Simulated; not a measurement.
# Calculated records

**BiAs (built on the sites of a database entry of YAs): relaxing the cell for a phonon run**

The structure is cubic, space group Fm-3m (No. 225). The conventional cell has a = 6.082 Å, b = 6.082 Å, c = 6.082 Å, α = 90.00°, β = 90.00°, γ = 90.00°. Nearest to Bi lie 6 As at 3.04 Å. Nearest to As lie 6 Bi at 3.04 Å. Farther neighbours are not listed.

```
Bi As
1.0
     0.00000    3.04111    3.04111
     3.04111    0.00000    3.04111
     3.04111    3.04111    0.00000
Bi As
1 1
Cartesian
  3.0411 3.0411 3.0411
  0.0000 0.0000 0.0000
```

```
method                                       : DFT RPBE, scalar-relativistic, plane waves, PAW
program                                      : unnamed code
settings of one run                          : cutoff 420 eV, 12×12×12 k-mesh, Methfessel-Paxton occupations, smearing width 0.15 eV
cost                                         : 4 runs, 17 s in all on 4 threads of AMD EPYC 7R43, shared host (the runs of this entry)
notes                                        : The structure was built from a prototype and need not be the compound’s stable phase. Spin-orbit coupling is left out, which can matter for the heavy elements here. The starting cell was built on a prototype and not taken from a measurement, so the phase need not exist.
space group after relaxation (within 0.01 Å) : Fm-3m
lattice constant a                           : 6.082 Å
lattice constant b                           : 6.082 Å
lattice constant c                           : 6.082 Å
volume per atom                              : 28.1 Å³
```

The forces vanish by symmetry and the pressure is 0.005 GPa, within the tolerances set. The cell now holds 28.13 Å³/atom. The relaxation keeps the symmetry of its start, so it says nothing on stability against lower symmetry.

[Logs are printed without paths, hosts, clocks, repeated set-up lines and the standing remarks that a program may print on its own settings, such as how far it seeks lower states.]

[Hosts, paths, dates, database ids (printed as entryN), source tags and the programs' standing remarks are cut or masked in the printed files.]
